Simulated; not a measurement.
Records of electronic-structure calculations.

```
! title: SrV2Fe2, from a guessed structure to a relaxed one
! method: DFT, PBEsol, plane-wave PAW, files of the set soft_1, scalar-relativistic, ferromagnetic start, cell and ions relaxed at zero pressure; PAW set soft_1
! program: unnamed code
! settings: cutoff 420 eV, 8×8×4 k-mesh, Fermi-Dirac occupations, smearing width 0.05 eV, collinear spin, PAW set soft 1, starting moments 0 3 3 2 2 μB
! cost: 1 run, 3.3 min in all on 4 threads of Arm Neoverse V1, shared host (the runs of this entry)
! notes: In doubt: warnings of the run leave room for a lower electronic state, so energies may not be the lowest and differences between runs may mislead. The program’s warnings: earlier solves read negative, negative dielectric reading and seeded moment not kept.
! space group, relaxed: P-3m1
! conventional cell: a = 3.793, b = 3.793, c = 7.374 Å; α = 90.0°, β = 90.0°, γ = 120.0°
! volume per atom: 18.37 Å³ (guess 19.15)
! total moment: 0.00 μB in the cell of 5 atoms
CELL_PARAMETERS angstrom
3.79272 0.00000 0.00000
-1.89636 3.28459 0.00000
0.00000 0.00000 7.37422
ATOMIC_POSITIONS crystal
Sr 0.00000 0.00000 0.00000
Fe 0.66667 0.33333 0.30513
Fe 0.33333 0.66667 0.69487
V 0.33333 0.66667 0.39458
V 0.66667 0.33333 0.60542
```

[Logs are printed without paths, hosts, clocks, repeated set-up lines and the standing remarks that a program may print on its own settings, such as how far it seeks lower states.]

[Hosts, paths, dates, database ids (printed as entryN), source tags and the programs' standing remarks are cut or masked in the printed files.]
